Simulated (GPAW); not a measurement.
Entries from a set of simulations; values are calculated unless marked as measured.

```
STM contrast on OH/Ag(111)
1.0
     2.89207    0.00000    0.00000
     1.44603    2.50460    0.00000
     0.00000    0.00000   25.35408
Ag O H
4 1 1
Direct
  0.00000 0.00000 0.31553
  0.33333 0.33333 0.40867
  0.66667 0.66667 0.50406
  0.00000 0.00000 0.59771
  0.66667 0.66667 0.65892
  0.66667 0.66667 0.69733
# method: GPAW, PAW setups; slab in vacuum (and 1 further level or step)
# program: GPAW 26.7.0
# settings of one run: mode pw, cutoff 500 eV, PBE, k mesh (12, 12), fermi-dirac smearing, smearing width 0.1 eV, nbands 160, dipole on, probe 5.8 Å, height 4 Å, STM (-0.5, 0.5) V
# cost: 2 runs, 52 min in all on 1 thread of Arm Neoverse V2, shared host (the runs of this entry)
# notes: The images are of Tersoff-Hamann type: an s-wave tip, no tip-sample forces, heights closer than in a microscope. The in-plane lattice was kept as typed, which isn’t the functional’s own and leaves some strain; spin-orbit coupling and temperature are left out.
# work function, upper and lower face: 3.655 and 4.468 eV
# dipole along the normal: 0.0320 e Å
# corrugation at -0.5 V: 0.252 Å as printed, 0.039 Å or less without short-wave noise
# corrugation at 0.5 V: 0.179 Å as printed, 0.070 Å or less without short-wave noise
```

[Logs are printed without paths, hosts, clocks, repeated set-up lines and the standing remarks that a program may print on its own settings, such as how far it seeks lower states.]

[Hosts, paths, dates, database ids (printed as entryN), source tags and the programs' standing remarks are cut or masked in the printed files.]
